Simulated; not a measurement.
# NbB2/AlN/Cd: conductance for both polarities, part 3 of 3

Both polarities of the barrier in NbB2/AlN/Cd, relaxed and compared. The lower electrode is NbB2 AlB2(0001), the upper one Cd hcp(0001); the barrier is AlN wurtzite(0001) (whole bilayers). In the first transport cell, after relaxation, the nearest pair of electrode and barrier is Nb–N at 2.61 Å, at a slant, at the lower face and Cd–Al at 3.12 Å, at a slant, at the upper one. All share a net of side 3.12 Å, which strains the lower electrode by +0.3 %, the upper one by +3.0 % and the barrier by -0.3 %, against typed lattice constants near PBE's. The first steps treat the bulk electrodes alone.

PBE DFT, plane waves, PAW files (the session's first sound run).

So far, transmission at the Fermi level (a spin, zone mean): step 5 (T(E) of the junction, polarity N face on the lower electrode, gap between the …) 7.7e-4; step 6 (conductance, polarity N face on the lower electrode, gap between the electrodes …) 7.7e-4; step 8 (T(E) of the junction, polarity Al face on the lower electrode, gap between the …) 0.00282. Also channels of the lower lead: step 5 1.33; step 6 1.32; step 8 1.33.

### 9. Conductance on a fine mesh, polarity Al face on the lower electrode, gap between the electrodes 13.06 Å

The conductance of the changed junction, on the mesh and energies of the first conductance run.

input.yaml reads:

```yaml
crystal:
  lattice:
    - [3.12, 0.0, 0.0]
    - [-1.56, 2.7019992598, 0.0]
    - [0.0, 0.0, 70.2261703184]
  atoms:
    - { symbol: Nb, position: [0.0, 0.0, 0.0996779401] }
    - { symbol: B, position: [0.33333333, 0.66666667, 0.1233221173] }
    - { symbol: B, position: [0.66666667, 0.33333333, 0.1233221173] }
    - { symbol: Nb, position: [0.0, 0.0, 0.1469662945] }
    - { symbol: B, position: [0.33333333, 0.66666667, 0.1706104716] }
    - { symbol: B, position: [0.66666667, 0.33333333, 0.1706104716] }
    - { symbol: Nb, position: [0.0, 0.0, 0.1942546488] }
    - { symbol: B, position: [0.33333333, 0.66666667, 0.217898826] }
    - { symbol: B, position: [0.66666667, 0.33333333, 0.217898826] }
    - { symbol: Nb, position: [0.0, 0.0, 0.2415430031] }
    - { symbol: B, position: [0.33333333, 0.66666667, 0.2651871803] }
    - { symbol: B, position: [0.66666667, 0.33333333, 0.2651871803] }
    - { symbol: Nb, position: [0.0, 0.0, 0.2888313575] }
    - { symbol: B, position: [0.33333333, 0.66666667, 0.3124755346] }
    - { symbol: B, position: [0.66666667, 0.33333333, 0.3124755346] }
    - { symbol: Nb, position: [0.0, 0.0, 0.3341603584] }
    - { symbol: Al, position: [0.33333333, 0.66666667, 0.371766803] }
    - { symbol: "N", position: [0.66666667, 0.33333333, 0.3807685526] }
    - { symbol: Al, position: [0.66666667, 0.33333333, 0.4083514356] }
    - { symbol: "N", position: [0.33333333, 0.66666667, 0.4164835821] }
    - { symbol: Al, position: [0.33333333, 0.66666667, 0.4440265357] }
    - { symbol: "N", position: [0.66666667, 0.33333333, 0.4520202434] }
    - { symbol: Al, position: [0.66666667, 0.33333333, 0.4795906574] }
    - { symbol: "N", position: [0.33333333, 0.66666667, 0.4877417004] }
    - { symbol: Cd, position: [0.66666667, 0.33333333, 0.520181704] }
    - { symbol: Cd, position: [0.33333333, 0.66666667, 0.5577734059] }
    - { symbol: Cd, position: [0.66666667, 0.33333333, 0.5958343675] }
    - { symbol: Cd, position: [0.33333333, 0.66666667, 0.633895329] }
    - { symbol: Cd, position: [0.66666667, 0.33333333, 0.6719562906] }
    - { symbol: Cd, position: [0.33333333, 0.66666667, 0.7100172521] }
    - { symbol: Cd, position: [0.66666667, 0.33333333, 0.7480782137] }
    - { symbol: Cd, position: [0.33333333, 0.66666667, 0.7861391752] }
    - { symbol: Cd, position: [0.66666667, 0.33333333, 0.8242001368] }
    - { symbol: Cd, position: [0.33333333, 0.66666667, 0.8622610983] }
    - { symbol: Cd, position: [0.66666667, 0.33333333, 0.9003220599] }
kpoints:
  mp_grid: { grid: [12, 12, 1] }
scf:
  occupations: { method: fermi_dirac, width: 0.1 }
  max_iter: 150
hamiltonian:
  xc: pbe
output:
  transmission:
    kmesh: [30, 30]
    e_range: [-0.26, 0.27]
    de: 0.0375
    leads: [[6, 9], [29, 31]]
```

Launch:

```
dft run input.yaml --threads 4 --pin off --max-ram 10240MiB --backend cpu --events-out ev --progress --plain --runs-dir out
```

Elapsed: 3.6 min, on 4 threads of Arm Neoverse V2, shared host; peak memory 3.6 GiB; 13 min of CPU time.

This step gave:

| Quantity | Value |
| --- | --- |
| transmission at the Fermi level (a spin, zone mean) | 0.002389 |
| channels of the lower lead | 1.319 |
| channels of the upper lead | 0.9411 |
| ballistic conductance of the upper lead | 8.52e14 S/m² |
| junction conductance | 3.10e12 S/m² |
| error estimates by source, in the log's order | 1.8, 0, 26.9, 82.3, 13.4 % |
| resistance-area product beyond the leads | 0.3219 Ω um² |

One spin. The transmission, zone mean by energy, zero at the Fermi level:

| energy (eV) | transmission, zone mean |
| --- | --- |
| -0.260 | 0.00267 |
| -0.223 | 0.00605 |
| -0.185 | 0.00539 |
| -0.147 | 0.00194 |
| -0.110 | 0.00206 |
| -0.072 | 0.00316 |
| -0.035 | 0.00455 |
| 0.003 | 0.00239 |
| 0.040 | 0.00266 |
| 0.077 | 0.00307 |
| 0.115 | 0.00275 |
| 0.152 | 0.00192 |
| 0.190 | 0.00158 |
| 0.228 | 0.00166 |
| 0.265 | 0.00190 |

One spin. Open channels, zone mean against energy, zero at the Fermi level:

| energy (eV) | lower lead | upper lead |
| --- | --- | --- |
| -0.260 | 1.15 | 0.792 |
| -0.223 | 1.14 | 0.792 |
| -0.185 | 1.19 | 0.832 |
| -0.147 | 1.24 | 0.826 |
| -0.110 | 1.28 | 0.866 |
| -0.072 | 1.32 | 0.852 |
| -0.035 | 1.35 | 0.866 |
| 0.003 | 1.32 | 0.941 |
| 0.040 | 1.35 | 0.981 |
| 0.077 | 1.39 | 0.988 |
| 0.115 | 1.40 | 0.921 |
| 0.152 | 1.44 | 0.921 |
| 0.190 | 1.47 | 0.954 |
| 0.228 | 1.45 | 1.02 |
| 0.265 | 1.54 | 0.981 |

Transmission over k1 and k2. At 0.0025 eV from the Fermi level.

Ten even steps from '0' (0.00 × 1e-2) to '9' (3.17 × 1e-2), each cell a mean:
```
000000200020000000000000000000
000000041113000000000000000000
000000010001000000000000000000
010100000000000000001000000000
011300000000000000042000000000
001200000000000000001100000000
011100000220001400000011100000
011400000035212610000004100000
000000000003955930000000000000
000000000003552444100000000000
000000000246951026954200000000
000000000001244224531000000000
000000000000014845830000000000
000000140000001733461000000410
000000211000000510014100000112
000000000110000100000100000100
000000000014000000000000000410
000000000020000000000000000001
000000000000000000000000000000
000000000000000001041114010000
000000000000000000002001200000
000000000000000000001000100000
```
Columns: k1 (b1) from -0.5 to 0.467; rows upwards: k2 (b2) from -0.5 to 0.467.

G = 3.1e12 S/m² (1/G = 0.323 Ω µm²), 4.7 times the step before of this kind. The largest error estimate is 82 %, from the leads' potential steps. In the worse lead the potential repeats within 38 meV, which the program flags as too much for a lead, so G carries that doubt.

### 10. Electroresistance

This step: Tunnel electroresistance (G_up - G_down) / G_down from the conductances of both polarities, PBE DFT, plane waves, PAW files.

No new run: the two polarities are divided.

Numbers from this step:

- conductance, first polarity (S/m²): 6.58e11
- conductance, second polarity (S/m²): 3.10e12
- electroresistance: -79 %

The two conductances carry error estimates of up to 35 % and 82 %, which the ratio inherits.

### 11. A check of the settings

This step: PBE DFT, plane waves, PAW files; ballistic transmission by layer matching between semi-infinite leads; changed: output.transmission.e_range = [-0.1, 0.1], output.transmission.de = 0.02.

System of this step: NbB2/AlN/Cd. The cell holds 35 atoms: 6 Nb, 10 B, 4 N, 4 Al and 11 Cd. Its edges and angles: a = 3.120 Å, b = 3.120 Å, c = 69.799 Å, α = 90.0°, β = 90.0°, γ = 120.0°. Regions: left electrode, 16 atoms (6 Nb and 10 B); barrier, 8 atoms (4 N and 4 Al); right electrode, 11 atoms (11 Cd). Vacuum lies along c.

This run repeats an earlier one, its twin (the spectrum run, 8 atomic planes between the electrodes, N face on the lower electrode), with two settings changed (output.transmission.e_range, output.transmission.de; files written aside). It is meant to test what the energy window and step decide. Where the input is shown as a difference, that is against the step before, not the twin.

input.yaml reads:

```yaml
crystal:
  lattice:
    - [3.12, 0.0, 0.0]
    - [-1.56, 2.7019992598, 0.0]
    - [0.0, 0.0, 69.7988720238]
  atoms:
    - { symbol: Nb, position: [0.0, 0.0, 0.1002881536] }
    - { symbol: B, position: [0.33333333, 0.66666667, 0.1240770769] }
    - { symbol: B, position: [0.66666667, 0.33333333, 0.1240770769] }
    - { symbol: Nb, position: [0.0, 0.0, 0.1478660002] }
    - { symbol: B, position: [0.33333333, 0.66666667, 0.1716549235] }
    - { symbol: B, position: [0.66666667, 0.33333333, 0.1716549235] }
    - { symbol: Nb, position: [0.0, 0.0, 0.1954438468] }
    - { symbol: B, position: [0.33333333, 0.66666667, 0.2192327701] }
    - { symbol: B, position: [0.66666667, 0.33333333, 0.2192327701] }
    - { symbol: Nb, position: [0.0, 0.0, 0.2430216934] }
    - { symbol: B, position: [0.33333333, 0.66666667, 0.2668106167] }
    - { symbol: B, position: [0.66666667, 0.33333333, 0.2668106167] }
    - { symbol: Nb, position: [0.0, 0.0, 0.29059954] }
    - { symbol: B, position: [0.33333333, 0.66666667, 0.3143884633] }
    - { symbol: B, position: [0.66666667, 0.33333333, 0.3143884633] }
    - { symbol: Nb, position: [0.0, 0.0, 0.3362167647] }
    - { symbol: "N", position: [0.33333333, 0.66666667, 0.3633078838] }
    - { symbol: Al, position: [0.66666667, 0.33333333, 0.3724264733] }
    - { symbol: "N", position: [0.66666667, 0.33333333, 0.3996866958] }
    - { symbol: Al, position: [0.33333333, 0.66666667, 0.4084685385] }
    - { symbol: "N", position: [0.33333333, 0.66666667, 0.4357395548] }
    - { symbol: Al, position: [0.66666667, 0.33333333, 0.4445631389] }
    - { symbol: "N", position: [0.66666667, 0.33333333, 0.4719186543] }
    - { symbol: Al, position: [0.33333333, 0.66666667, 0.4813963396] }
    - { symbol: Cd, position: [0.66666667, 0.33333333, 0.5179722478] }
    - { symbol: Cd, position: [0.33333333, 0.66666667, 0.5550661606] }
    - { symbol: Cd, position: [0.66666667, 0.33333333, 0.5933601257] }
    - { symbol: Cd, position: [0.33333333, 0.66666667, 0.6316540908] }
    - { symbol: Cd, position: [0.66666667, 0.33333333, 0.6699480559] }
    - { symbol: Cd, position: [0.33333333, 0.66666667, 0.7082420209] }
    - { symbol: Cd, position: [0.66666667, 0.33333333, 0.746535986] }
    - { symbol: Cd, position: [0.33333333, 0.66666667, 0.7848299511] }
    - { symbol: Cd, position: [0.66666667, 0.33333333, 0.8231239162] }
    - { symbol: Cd, position: [0.33333333, 0.66666667, 0.8614178813] }
    - { symbol: Cd, position: [0.66666667, 0.33333333, 0.8997118464] }
kpoints:
  mp_grid: { grid: [12, 12, 1] }
scf:
  occupations: { method: fermi_dirac, width: 0.1 }
  max_iter: 150
hamiltonian:
  xc: pbe
output:
  transmission:
    kmesh: [12, 12]
    e_range: [-0.1, 0.1]
    de: 0.02
    leads: [[6, 9], [29, 31]]
  dos: { projected: true, e_range: [-6, 5], de: 0.05 }
  write_potential: true
  write_density: true
  volumetric_format: npy
```

Elapsed: 2.7 min, on 4 threads; peak memory 4.3 GiB.

This step gave:

| Item | Value |
| --- | --- |
| free energy | -123376.7695 eV |
| Fermi energy | 11.55 eV |
| transmission at the Fermi level (a spin, zone mean) | 7.69e-4 |
| channels of the lower lead | 1.326 |
| channels of the upper lead | 1.007 |
| potential step in the lower lead | 31.5 meV |
| potential step in the upper lead | 10.3 meV |

One spin. Table of transmission, zone mean by energy, zero at the Fermi level:

| energy (eV) | transmission, zone mean |
| --- | --- |
| -0.1000 | 5.6e-4 |
| -0.0800 | 6.1e-4 |
| -0.0600 | 6.5e-4 |
| -0.0400 | 7.0e-4 |
| -0.0200 | 7.6e-4 |
| 0.0000 | 7.7e-4 |
| 0.0200 | 9.6e-4 |
| 0.0400 | 0.00106 |
| 0.0600 | 0.00121 |
| 0.0800 | 0.00133 |
| 0.1000 | 0.00145 |

One spin. The open channels, zone mean by energy, zero at the Fermi level:

| energy (eV) | lower lead | upper lead |
| --- | --- | --- |
| -0.1000 | 1.24 | 0.951 |
| -0.0800 | 1.33 | 0.951 |
| -0.0600 | 1.33 | 0.951 |
| -0.0400 | 1.33 | 0.951 |
| -0.0200 | 1.24 | 0.965 |
| 0.0000 | 1.33 | 1.01 |
| 0.0200 | 1.33 | 1.09 |
| 0.0400 | 1.41 | 1.09 |
| 0.0600 | 1.52 | 1.09 |
| 0.0800 | 1.44 | 1.09 |
| 0.1000 | 1.35 | 1.09 |

Transmission over k1 and k2. At -0.0000 eV from the Fermi level.

Ten even steps from '0' (0.00 × 1e-3) to '9' (3.91 × 1e-3):
```
100000010440
900010009404
100000000144
901000001090
100006600001
000006160000
110000660000
909010000010
144100000000
940490001000
104401000000
019191019191
```
Columns: k1 (b1) from -0.5 to 0.417; rows upwards: k2 (b2) from -0.5 to 0.417.

Open channels of the lower lead over k1 and k2. At -0.0000 eV from the Fermi level.

Ten even steps from '_' (0.00) to '@' (5.00):
```
::__::::::::__::::::::::
::::__==::==__::::::__::
==::============::==::::
::::::==**::**==::::::::
::::====::****::====::::
______==****@@****==____
::::::====::****::====::
::::::::::==**::**==::::
==::::==::============::
::::__::::::__==::==__::
::::::::::::__::::::::__
__::::==::::__::::==::::
```
Columns: k1 (b1) from -0.5 to 0.417; rows upwards: k2 (b2) from -0.5 to 0.417.

Open channels of the upper lead over k1 and k2. At -0.0000 eV from the Fermi level.

Ten even steps from '_' (0.00) to '@' (3.00):
```
**__--------__**__****__
----____--____----**@@**
----__--------__----****
----------------------__
**--__------------__--**
**____--------------____
****--__------------__--
--__--------------------
--****----__--------__--
--**@@**----____--____--
**__****__**__--------__
****------******------**
```
Columns: k1 (b1) from -0.5 to 0.417; rows upwards: k2 (b2) from -0.5 to 0.417.

Projected DOS an atom over height of the atomic layer and energy from the Fermi level. Layers: Nb B2 Nb B2 Nb B2 Nb B2 Nb B2 Nb N Al N Al N Al N Al Cd Cd Cd Cd Cd Cd Cd Cd Cd Cd Cd; projections on atoms miss part of the total, and the computed bands can run out at the top of the range; a column is the mean of 2 neighbouring layers, the last of those left over.

Values in states/eV, 22 rows by 15 columns, each cell a mean:
```
0.05 0.07 0.09 0.09 0.07 0.05 0.08 0.08 0.10 0.09 0.01 0.01 0.01 0.01 0.01
0.25 0.24 0.27 0.29 0.23 0.23 0.20 0.19 0.22 0.22 0.02 0.03 0.02 0.02 0.02
0.59 0.48 0.41 0.40 0.50 0.53 0.40 0.33 0.35 0.22 0.03 0.03 0.03 0.03 0.04
0.76 0.50 0.45 0.44 0.53 0.47 0.34 0.45 0.37 0.25 0.05 0.04 0.04 0.04 0.05
0.84 0.89 0.84 0.83 0.93 0.75 0.31 0.42 0.29 0.22 0.06 0.05 0.06 0.05 0.06
0.44 0.81 0.88 0.90 0.78 0.85 0.14 0.11 0.11 0.20 0.08 0.07 0.08 0.09 0.07
0.78 0.65 0.70 0.72 0.68 0.88 0.12 0.05 0.08 0.24 0.10 0.11 0.10 0.11 0.10
0.96 0.69 0.67 0.61 0.63 0.65 0.05 0.03 0.06 0.24 0.12 0.13 0.15 0.14 0.12
0.82 0.59 0.56 0.62 0.54 0.67 0.08 0.02 0.05 0.29 0.18 0.18 0.16 0.17 0.19
0.87 0.47 0.49 0.48 0.41 0.70 0.05 0.01 0.06 0.23 0.21 0.17 0.18 0.16 0.17
0.81 0.32 0.40 0.37 0.35 0.62 0.03 0.01 0.05 0.26 0.17 0.17 0.17 0.16 0.13
0.96 0.25 0.27 0.30 0.26 0.41 0.02 0.01 0.04 0.13 0.10 0.12 0.12 0.12 0.14
0.56 0.18 0.18 0.18 0.20 0.27 0.01 0.00 0.03 0.12 0.14 0.16 0.16 0.17 0.19
0.24 0.14 0.12 0.11 0.12 0.15 0.00 0.01 0.05 0.15 0.17 0.20 0.21 0.19 0.23
0.43 0.23 0.17 0.17 0.18 0.20 0.01 0.01 0.06 0.16 0.23 0.22 0.21 0.23 0.24
0.42 0.34 0.26 0.24 0.33 0.37 0.02 0.02 0.08 0.17 0.25 0.24 0.24 0.24 0.28
0.37 0.40 0.39 0.39 0.43 0.40 0.11 0.24 0.35 0.17 0.23 0.22 0.21 0.23 0.25
0.46 0.55 0.58 0.61 0.61 0.49 0.62 0.74 0.69 0.19 0.24 0.23 0.23 0.23 0.23
0.56 0.77 0.79 0.75 0.77 0.98 1.00 1.12 0.83 0.25 0.19 0.22 0.21 0.20 0.24
0.37 0.72 0.78 0.82 0.69 1.07 0.70 0.72 0.64 0.23 0.23 0.22 0.23 0.23 0.23
0.35 0.48 0.46 0.43 0.46 0.81 0.56 0.45 0.58 0.22 0.20 0.21 0.21 0.21 0.18
0.31 0.42 0.39 0.39 0.41 0.70 0.51 0.43 0.45 0.21 0.18 0.17 0.18 0.17 0.18
```
Columns: height of the atomic layer (Å) from 7.83 to 61.5 (not evenly spaced); rows upwards: energy from the Fermi level (eV) from -6 to 5.05.

The transmission at the Fermi level, both spins, is 0.00154 against 0.00154 in the twin: no change within 1 %.

### 12. Results

```yaml
conductance_n_face_on_the_lower_electrode: 6.6e11 S/m²
conductance_al_face_on_the_lower_electrode: 3.1e12 S/m²
```

In words: The two polarities differ in conductance by a factor of 4.7, the better conductor being «Al face on the lower electrode», a contrast that the error estimates leave in doubt. The polarity here is that of growth: the two cells are two junctions, and whether a field could switch one into the other isn't tested. The distance between the electrodes differs too: it is 12.69 against 13.06 Å. The program's largest error estimate on these conductances is 82 %, from the leads' potential steps, in the run that gave 3.1e12 S/m². In 2 of these 2 runs a lead's potential steps by more than 25 meV, which the program flags as too much. No spin-orbit coupling, phonons, disorder or image charges enter; the interfaces are ordered, one cell wide and lattice-matched by strain. Semilocal gaps are too small, which can bring a band edge of the barrier nearer to the Fermi level than it is.

[Logs are printed without paths, hosts, clocks, repeated set-up lines and the standing remarks that a program may print on its own settings, such as how far it seeks lower states.]

[Hosts, paths, dates, database ids (printed as entryN), source tags and the programs' standing remarks are cut or masked in the printed files.]
